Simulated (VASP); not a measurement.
# Work function of Na(110) from the bulk Fermi level and a slab's vacuum level

The work function of a metal face is needed to estimate electron emission and contact barriers. A slab calculation supplies both a vacuum level and a Fermi level, but the latter belongs to a film a few atomic layers thick. How can the Fermi level of bulk sodium be carried onto the slab's vacuum level, and what work function follows for Na(110)?

All the energies below are computed. Potentials are given as the potential energy of an electron.

| quantity | symbol | value | unit | origin |
| --- | --- | --- | --- | --- |
| Fermi level of the bulk crystal, on that run's own zero | $E_b$ | 0.6550 | eV | computed [1] |
| vacuum level above the upper face, on the slab's zero | $V_{vac}$ | 2.236 | eV | computed [1] |
| Fermi level of the slab | $E_s$ | −0.5907 | eV | computed [1] |
| distance between the slab's outer atomic planes | $t$ | 17.69 | Å | computed [1] |
| electrostatic potential at the core of Na in the bulk | $C_{b,Na}$ | −43.5227 | eV | computed [1] |
| the same at the Na atom nearest the middle of the slab | $C_{s,Na}$ | −44.7405 | eV | computed [1] |
| core potential at the outermost atom, Na | $C_{s,out}$ | −44.9877 | eV | computed [1] |
| core potential at the Na atom of the next layer outwards | $C_{s,next}$ | −44.7161 | eV | computed [1] |

[1] Computed: VASP 6.6.1, plane waves and PAW, Kohn-Sham DFT, PBEsol.

## Student's solution

The bulk and slab runs have different zeros of energy. The potential at an atomic core shows the shift between them. Since the electron leaves through the surface, I read it at the outermost atom:

$$\delta=C_{s,out}-C_{b,Na}=(-44.9877)-(-43.5227)=-1.465\ \text{eV}$$

The bulk Fermi level on the slab's zero is then

$$E_b'=E_b+\delta=0.6550+(-1.465)=-0.81\ \text{eV}$$

and the work function is

$$\Phi=V_{vac}-E_b'=2.236-(-0.81)=3.046\ \text{eV}$$

## Tutor's comments: the surface atom is not a bulk atom

The plan is right, but the marker is read at the wrong atom. An outermost atom has lost neighbours and sits in the surface dipole layer. Its core potential therefore differs from the bulk value by a real physical change as well as by the shift of zero, and the solution counts both as shift.

The other layers give the error away. From the middle layer to the next one outwards the core potential changes by

$$\Delta C=C_{s,next}-C_{s,Na}=(-44.7161)-(-44.7405)=0.024\ \text{eV}$$

whereas the outermost atom differs from the middle one by −0.247 eV. A change of zero would be the same at every atom. The marker settles only inside the slab, and that is where it must be read.

## Why the two zeros differ

The Kohn–Sham equation is

$$\left[-\frac{\hbar^2}{2m}\nabla^2+V(\mathbf r)+v_{xc}(\mathbf r)\right]\psi_i=\varepsilon_i\psi_i,\qquad \nabla^2V=\frac{e\rho}{\varepsilon_0}$$

with $\rho$ the total charge density. In a periodic cell, the Fourier components of Poisson's equation give

$$V_{\mathbf G}=-\frac{e\rho_{\mathbf G}}{\varepsilon_0G^2}\qquad(\mathbf G\neq0)$$

For $\mathbf G=0$ the equation reads $0\cdot V_0=0$, because the cell is neutral. The average $V_0$ is free and is set by convention. The slab cell contains vacuum and the bulk cell does not, so the same convention puts the crystal's interior at different heights. Adding a constant to $V$ adds it to every $\varepsilon_i$ and leaves the $\psi_i$ unchanged.

## What remains deep inside the slab

Lay the bulk crystal atom on atom over the middle of the slab and let $D=V_s-V_b$ be the difference of the two potentials. The first approximation is that the charge densities agree there, so that $\nabla^2D=0$. With $D$ expanded in plane waves of wave vector $\mathbf g$ parallel to the face,

$$D_{\mathbf g}''(z)=g^2D_{\mathbf g}(z)$$

For $g\neq0$ the solutions are $e^{\pm gz}$, which die away inwards from the two faces. For $g=0$ the solution is $A+Bz$. The slope $B$ would be a uniform field, which a metal screens out. Only the constant $A=\delta$ is left.

The core potential is an average of $V$ over a fixed, normalised test charge $w$ centred on the nucleus at $\mathbf R$. Hence

$$C_{s,Na}-C_{b,Na}=\int D(\mathbf r)\,w(|\mathbf r-\mathbf R|)\,d^3r=\delta\int w\,d^3r=\delta$$

Equal densities also give equal $v_{xc}$, so the whole bulk spectrum moves by $\delta$, and $E_b'=E_b+\delta$.

## From the Fermi level to the work function

The work function is the energy needed to take one electron from the crystal to rest outside the face:

$$\Phi=V_{vac}+E(N-1)-E(N)$$

By Janak's theorem, $\partial E/\partial f=\varepsilon$ for the occupation $f$ of the highest level. In a macroscopic crystal one electron more or less does not move that level, so

$$E(N)-E(N-1)=\int_0^1\varepsilon(f)\,df=E_b'$$

$$\Phi=V_{vac}-E_b-(C_{s,Na}-C_{b,Na})$$

This converges once the middle is bulk-like and the potential step from there to the vacuum has settled. The slab's own Fermi level usually takes longer, because it swings with thickness as subbands cross it.

## The working redone

The shift, read at the middle atom, is

$$\delta=(-44.7405)-(-43.5227)=-1.218\ \text{eV}$$

The bulk Fermi level on the slab's zero is

$$E_b'=0.6550+(-1.218)=-0.5630\ \text{eV}$$

and the work function is

$$\Phi=2.236-(-0.5630)=2.799\ \text{eV}$$

The slab's own Fermi level gives

$$\Phi_{dir}=V_{vac}-E_s=2.236-(-0.5907)=2.827\ \text{eV}$$

The two Fermi levels differ by

$$\Delta_q=E_s-E_b'=(-0.5907)-(-0.5630)=-0.0277\ \text{eV}$$

## Bulk level against film level

| quantity | model | reference value | unit | model less reference |
| --- | --- | --- | --- | --- |
| work function by the bulk reference; reference: the slab's own Fermi level | 2.799 | 2.827 (a) | eV | −0.028 |

(a) Full calculation, as in [1].

The reference is the direct reading from the same slab, at the same PBEsol level; it is not a measurement. The bulk route lies 0.028 eV lower. The k meshes of the two runs differ, which alone matters at a few hundredths of an eV, so the two routes agree. The difference cannot be read as a quantum-size shift of the film.

The vacuum level is common to both routes and cancels from their difference. The agreement therefore tests the alignment of the Fermi levels, not the height of the surface barrier. The student's value lies about 0.22 eV above the direct one, far outside this doubt.

The bulk Fermi level is thus carried over by the core potential in the middle of the slab, and the computed work function of Na(110) is 2.80 eV.

## The input that limits the accuracy

Each of the four inputs enters $\Phi$ linearly with a factor of plus or minus one. An error of 0.01 eV in any of them changes $\Phi$ by 0.01 eV.

The limiting input is the marker $C_{s,Na}$. Raising it lowers $\Phi$ by the same amount, and reading it one layer further out would take 0.024 eV off the result. It is also compared with a core potential from another run, so any difference in settings that affects the two unequally passes in full into $\Phi$. Here the plane-wave cutoffs differ as well as the k meshes: 420 eV for the bulk and 320 eV for the slab.

The method fails if the slab is too thin to have a bulk-like middle, or if its interior is strained relative to the bulk crystal. As a prediction for a real, clean sodium face, the result carries the error of the functional too. Neither route removes it.

Wall times in the study that this comes from, which may hold more runs than are used here (VASP, PBEsol, Na), all on 4 MPI ranks of AMD EPYC 7R43 (Zen 3), shared host:

| run | atoms | k-mesh | cutoff | wall time |
| --- | --- | --- | --- | --- |
| cell relaxation | 1 | 13×13×13 | 420 eV | 5.6 s |
| relaxation of atoms | 7 | 10×10×1 | 320 eV | 14 s |
| SCF | 7 | 10×10×1 | 320 eV | 17 s |
